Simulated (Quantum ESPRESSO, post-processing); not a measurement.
# 2H-CrTe2, 1 layer: parallel layout and speed, part 3 of 3

Aim: which layout of ranks, pools and threads brings 2H-CrTe2, 1 layer to self-consistency fastest, and whether the result stays the same.

Quantum ESPRESSO 7.5; plane-wave DFT, PBE, GBRV ultrasoft pseudopotentials.

So far. Step 6 (Self-consistent run: 2 ranks, 1 pool, 2 threads a rank): Counted from each run's own zero (the Fermi level), the vacuum level differs from the first run's by -0 meV. Step 7 (SCF with pw.x: 1 rank, 1 pool, 4 threads a rank): Counted from each run's own zero (the Fermi level), the vacuum level differs from the first run's by -2 meV.

### Step 8. Self-consistent run: 2 ranks, 2 pools, 1 thread a rank

c6.in reads:

```
&control
  prefix = 'c6'
  outdir = './out'
  pseudo_dir = './pseudo'
  calculation = 'scf'
  tprnfor = .true.
/
&system
  ibrav = 0
  nat = 3
  ntyp = 2
  ecutwfc = 40
  ecutrho = 200
  occupations = 'smearing'
  smearing = 'fd'
  degauss = 0.004
  assume_isolated = 'esm'
  esm_bc = 'bc1'
/
&electrons
  conv_thr = 1e-07
  mixing_beta = 0.4
  electron_maxstep = 120
  mixing_mode = 'local-TF'
/
ATOMIC_SPECIES
  Te  127.6000  te_pbe_v1.uspp.F.UPF
  Cr  51.9961  cr_pbe_v1.5.uspp.F.UPF
CELL_PARAMETERS angstrom
  3.69000000000000 0.00000000000000 0.00000000000000
  -1.84500000000000 3.19563373996458 0.00000000000000
  0.00000000000000 0.00000000000000 20.15537699807804
ATOMIC_POSITIONS crystal
  Te  0.333333333333 0.666666666667 -0.078276308064
  Cr  0.000000000000 0.000000000000 0.000000000000
  Te  0.333333333333 0.666666666667 0.078276308064
K_POINTS automatic
  6 6 1 0 0 0
```

Run with:

```bash
OMP_NUM_THREADS=1 mpirun -n 2 pw.x -nk 2 -in c6.in > c6.out
```

The program printed:

```text
[banner, memory and clock lines left out]
Program PWSCF v.7.5 starts
[...]
Message from routine setup:
[...]
number of electrons       =        26.00
     number of Kohn-Sham states=           17
     kinetic-energy cutoff     =      40.0000  Ry
     charge density cutoff     =     200.0000  Ry
[...]
number of k points=     7  Fermi-Dirac smearing, width (Ry)=  0.0040
[...]
Dense  grid:    76791 G-vectors     FFT dimensions: (  32,  32, 180)
[...]
negative rho (up, down):  3.047E-03 0.000E+00
     Starting wfcs are   18 randomized atomic wfcs
[...]
negative rho (up, down):  2.952E-03 0.000E+00
[...]
estimated scf accuracy    <       0.38156646 Ry
[...]
negative rho (up, down):  2.820E-03 0.000E+00
[...]
estimated scf accuracy    <       0.33124139 Ry
[...]
negative rho (up, down):  2.773E-03 0.000E+00
[...]
estimated scf accuracy    <       0.13062152 Ry
[...]
negative rho (up, down):  2.604E-03 0.000E+00
[...]
estimated scf accuracy    <       0.14738727 Ry
[...]
negative rho (up, down):  2.631E-03 0.000E+00
[...]
estimated scf accuracy    <       0.03100524 Ry
[...]
negative rho (up, down):  2.628E-03 0.000E+00
[...]
estimated scf accuracy    <       0.05671626 Ry
[...]
negative rho (up, down):  2.626E-03 0.000E+00
[...]
estimated scf accuracy    <       0.03538264 Ry
[...]
negative rho (up, down):  2.691E-03 0.000E+00
[...]
estimated scf accuracy    <       0.01699113 Ry
[...]
negative rho (up, down):  2.786E-03 0.000E+00
[...]
estimated scf accuracy    <       0.02516327 Ry
[...]
negative rho (up, down):  2.704E-03 0.000E+00
[...]
estimated scf accuracy    <       0.02034992 Ry
[...]
negative rho (up, down):  2.570E-03 0.000E+00
[...]
estimated scf accuracy    <       0.00138673 Ry
[...]
negative rho (up, down):  4.404E-03 0.000E+00
[...]
estimated scf accuracy    <       0.00439053 Ry
[...]
negative rho (up, down):  3.807E-03 0.000E+00
[...]
estimated scf accuracy    <       0.00276564 Ry
[...]
negative rho (up, down):  3.221E-03 0.000E+00
[...]
estimated scf accuracy    <       0.00036608 Ry
[...]
negative rho (up, down):  3.121E-03 0.000E+00
[...]
estimated scf accuracy    <       0.00110136 Ry
[...]
negative rho (up, down):  3.038E-03 0.000E+00
[...]
estimated scf accuracy    <       0.00011066 Ry
[...]
negative rho (up, down):  2.942E-03 0.000E+00
[...]
estimated scf accuracy    <       0.00001559 Ry
[...]
negative rho (up, down):  2.898E-03 0.000E+00
[...]
estimated scf accuracy    <       0.00000142 Ry
[...]
negative rho (up, down):  2.886E-03 0.000E+00
[...]
estimated scf accuracy    <       0.00000025 Ry
[...]
negative rho (up, down):  2.893E-03 0.000E+00
[...]
the Fermi energy is    -4.8943 ev
!    total energy              =    -228.48406788 Ry
     estimated scf accuracy    <       0.00000008 Ry
     smearing contrib. (-TS)   =      -0.00073003 Ry
     internal energy E=F+TS    =    -228.48333784 Ry
[...]
one-electron contribution =     415.26140324 Ry
     hartree contribution      =    -211.20143280 Ry
     xc contribution           =     -51.31142789 Ry
     ewald contribution        =    -381.23188039 Ry
     convergence has been achieved in  20 iterations
     negative rho (up, down):  2.893E-03 0.000E+00
[...]
Total force =     0.056659     Total SCF correction =     0.000114
[...]
```

The job ended after 29 s (2 MPI ranks of Arm Neoverse V2, shared host; peak memory 0.38 GiB; 58 s of CPU time).

Numbers from this step:

```
conduction bottom, on the run's zero : -4.851 eV
gap by band count                    : 0.04188 eV
```

The program's own clock; routines nest. Time by routine:

| routine | wall time (s) | calls |
| --- | --- | --- |
| PWSCF | 28.48 | 1 |
| electrons | 27.25 | 1 |
| c_bands | 12.11 | 20 |
| cegterg | 11.3 | 80 |
| h_psi | 8.89 | 469 |
| fftw | 8.18 | 9954 |
| vloc_psi | 7.8 | 469 |
| mix_rho | 5.58 | 20 |
| sum_band | 5.05 | 20 |
| newd | 3.43 | 21 |
| ffts | 3.24 | 2322 |
| v_of_rho | 1.19 | 21 |
| init_run | 0.74 | 1 |
| calbec | 0.72 | 565 |

Counted from each run's own zero (the Fermi level), the vacuum level differs from the first run's by -2 meV.

### Step 9. Ground state: 1 rank, 1 pool, 1 thread a rank

c7.in is the input of step 8 with these lines changed:

```diff
@@ -1,3 +1,3 @@
 &control
-  prefix = 'c6'
+  prefix = 'c7'
   outdir = './out'
```

Run with:

```bash
OMP_NUM_THREADS=1 pw.x -nk 1 -in c7.in > c7.out
```

The program printed:

```text
[banner, memory and clock lines left out]
Program PWSCF v.7.5 starts
[...]
Message from routine setup:
[...]
number of electrons       =        26.00
     number of Kohn-Sham states=           17
     kinetic-energy cutoff     =      40.0000  Ry
     charge density cutoff     =     200.0000  Ry
[...]
number of k points=     7  Fermi-Dirac smearing, width (Ry)=  0.0040
[...]
Dense  grid:    76791 G-vectors     FFT dimensions: (  32,  32, 180)
[...]
negative rho (up, down):  3.047E-03 0.000E+00
     Starting wfcs are   18 randomized atomic wfcs
[...]
negative rho (up, down):  2.964E-03 0.000E+00
[...]
estimated scf accuracy    <       0.33334644 Ry
[...]
negative rho (up, down):  2.785E-03 0.000E+00
[...]
estimated scf accuracy    <       0.26146371 Ry
[...]
negative rho (up, down):  2.717E-03 0.000E+00
[...]
estimated scf accuracy    <       0.15072040 Ry
[...]
negative rho (up, down):  2.591E-03 0.000E+00
[...]
estimated scf accuracy    <       0.14001073 Ry
[...]
negative rho (up, down):  2.590E-03 0.000E+00
[...]
estimated scf accuracy    <       0.03556834 Ry
[...]
negative rho (up, down):  2.618E-03 0.000E+00
[...]
estimated scf accuracy    <       0.06748451 Ry
[...]
negative rho (up, down):  2.684E-03 0.000E+00
[...]
estimated scf accuracy    <       0.04604624 Ry
[...]
negative rho (up, down):  2.650E-03 0.000E+00
[...]
estimated scf accuracy    <       0.01427932 Ry
[...]
negative rho (up, down):  2.672E-03 0.000E+00
[...]
estimated scf accuracy    <       0.01919316 Ry
[...]
negative rho (up, down):  2.653E-03 0.000E+00
[...]
estimated scf accuracy    <       0.00773037 Ry
[...]
negative rho (up, down):  3.650E-03 0.000E+00
[...]
estimated scf accuracy    <       0.00363524 Ry
[...]
negative rho (up, down):  4.465E-03 0.000E+00
[...]
estimated scf accuracy    <       0.00657477 Ry
[...]
negative rho (up, down):  4.639E-03 0.000E+00
[...]
estimated scf accuracy    <       0.00343338 Ry
[...]
negative rho (up, down):  3.386E-03 0.000E+00
[...]
estimated scf accuracy    <       0.00022488 Ry
[...]
negative rho (up, down):  3.088E-03 0.000E+00
[...]
estimated scf accuracy    <       0.00023770 Ry
[...]
negative rho (up, down):  2.910E-03 0.000E+00
[...]
estimated scf accuracy    <       0.00004254 Ry
[...]
negative rho (up, down):  2.865E-03 0.000E+00
[...]
estimated scf accuracy    <       0.00001750 Ry
[...]
negative rho (up, down):  2.860E-03 0.000E+00
[...]
estimated scf accuracy    <       0.00000814 Ry
[...]
negative rho (up, down):  2.891E-03 0.000E+00
[...]
estimated scf accuracy    <       0.00000158 Ry
[...]
negative rho (up, down):  2.887E-03 0.000E+00
[...]
estimated scf accuracy    <       0.00000089 Ry
[...]
negative rho (up, down):  2.898E-03 0.000E+00
[...]
estimated scf accuracy    <       0.00000027 Ry
[...]
negative rho (up, down):  2.893E-03 0.000E+00
[...]
the Fermi energy is    -4.8937 ev
!    total energy              =    -228.48406789 Ry
     estimated scf accuracy    <       0.00000003 Ry
     smearing contrib. (-TS)   =      -0.00072931 Ry
     internal energy E=F+TS    =    -228.48333858 Ry
[...]
one-electron contribution =     415.26295258 Ry
     hartree contribution      =    -211.20287635 Ry
     xc contribution           =     -51.31153442 Ry
     ewald contribution        =    -381.23188039 Ry
     convergence has been achieved in  22 iterations
     negative rho (up, down):  2.893E-03 0.000E+00
[...]
Total force =     0.056496     Total SCF correction =     0.000363
[...]
```

Elapsed: 47 s, on 1 MPI rank; peak memory 0.33 GiB.

Read from the output:

| Property | Result |
| --- | --- |
| conduction bottom, on the run's zero | -4.850 eV |
| gap by band count | 0.04223 eV |

The program's own clock; routines nest. Time by routine:

```
  routine  wall time (s)  calls
    PWSCF          46.57      1
electrons          44.87      1
  c_bands          20.51     22
  cegterg          19.74    154
    h_psi          15.68    796
     fftw          14.56  17986
 vloc_psi          13.75    796
 sum_band          10.32     22
     newd           7.13     23
  mix_rho           5.96     22
     ffts           3.53   2542
   calbec           1.28    978
 v_of_rho           1.23     23
 init_run           1.04      1
```

Counted from each run's own zero (the Fermi level), the vacuum level differs from the first run's by -2 meV.

### Step 10. The series side by side

All levels:

| level | vacuum level over the Fermi level (eV) | its change from the first (meV) | energy from the first (meV an atom) | SCF iterations | wall time (s) | peak memory (GiB) | CPU time (s) |
| --- | --- | --- | --- | --- | --- | --- | --- |
| 4 ranks, 4 pools, 1 thread a rank | 4.896 | 0 | 0 | 36 | 32.11 | 0.66 | 128.1 |
| 4 ranks, 2 pools, 1 thread a rank | 4.896 | 0.4 | -1.13e-4 | 23 | 17.55 | 0.45 | 69.82 |
| 4 ranks, 1 pool, 1 thread a rank | 4.897 | 0.9 | -2.27e-4 | 23 | 13.73 | 0.56 | 54.56 |
| 2 ranks, 2 pools, 2 threads a rank | 4.898 | 1.7 | 9.07e-5 | 22 | 62.53 | 0.42 | 150.9 |
| 2 ranks, 1 pool, 2 threads a rank | 4.896 | -0.4 | -1.59e-4 | 25 | 24.08 | 0.32 | 66.39 |
| 1 rank, 1 pool, 4 threads a rank | 4.894 | -2.2 | -0.001202 | 24 | 185.5 | 0.33 | 298.3 |
| 2 ranks, 2 pools, 1 thread a rank | 4.894 | -1.8 | -9.07e-5 | 20 | 29.02 | 0.38 | 57.9 |
| 1 rank, 1 pool, 1 thread a rank | 4.894 | -2.4 | -0.001769 | 22 | 47.04 | 0.33 | 47.02 |

### Step 11. The arithmetic

Efficiency = (t₁ n₁)/(t₂ n₂) an iteration = (47.0/22 × 1) / (13.7/23 × 4) = 0.90.

### Step 12. Results

```yaml
fastest: 4 ranks, 1 pool, 1 thread a rank: 14 s, 23 iterations
slowest_that_converged: 1 rank, 1 pool, 4 threads a rank: 3.1 min, 24 iterations
largest_change_of_the_vacuum_level: 2 meV
```

**Reading.** The fastest choice is 4 ranks, 1 pool, 1 thread a rank: 14 s, 23 iterations. From 1 to 4 cores the time an iteration falls from 2.1 to 0.60 s, a parallel efficiency of 90 % by this measure and of 86 % in wall time; iterations differ in number and cost. On all 4 cores the layouts span 0.60 s (4 ranks, 1 pool, 1 thread a rank) to 7.7 s an iteration (1 rank, 1 pool, 4 threads a rank), and 0.32 to 0.66 GiB. Some layouts with several threads a rank ran hardly faster than one core, or slower; the cause (binding, or neighbours on the host) was not examined. The vacuum level differs by up to 4 meV between layouts, the slack that the SCF threshold leaves. Iteration counts run from 20 to 36 with the layout alone. The times come from a shared host and are rough. Peak memory is sampled during the run and can miss the peak. The geometry is as built, not relaxed.

[Logs are printed without paths, hosts, clocks, repeated set-up lines and the standing remarks that a program may print on its own settings, such as how far it seeks lower states.]

[Hosts, paths, dates, database ids (printed as entryN), source tags and the programs' standing remarks are cut or masked in the printed files.]

[Maps of the electrostatic potential energy from the unnamed code leave out the sawtooth potential of an applied field or a dipole correction, so their vacuum need not be flat; planar profiles and work functions include it.]
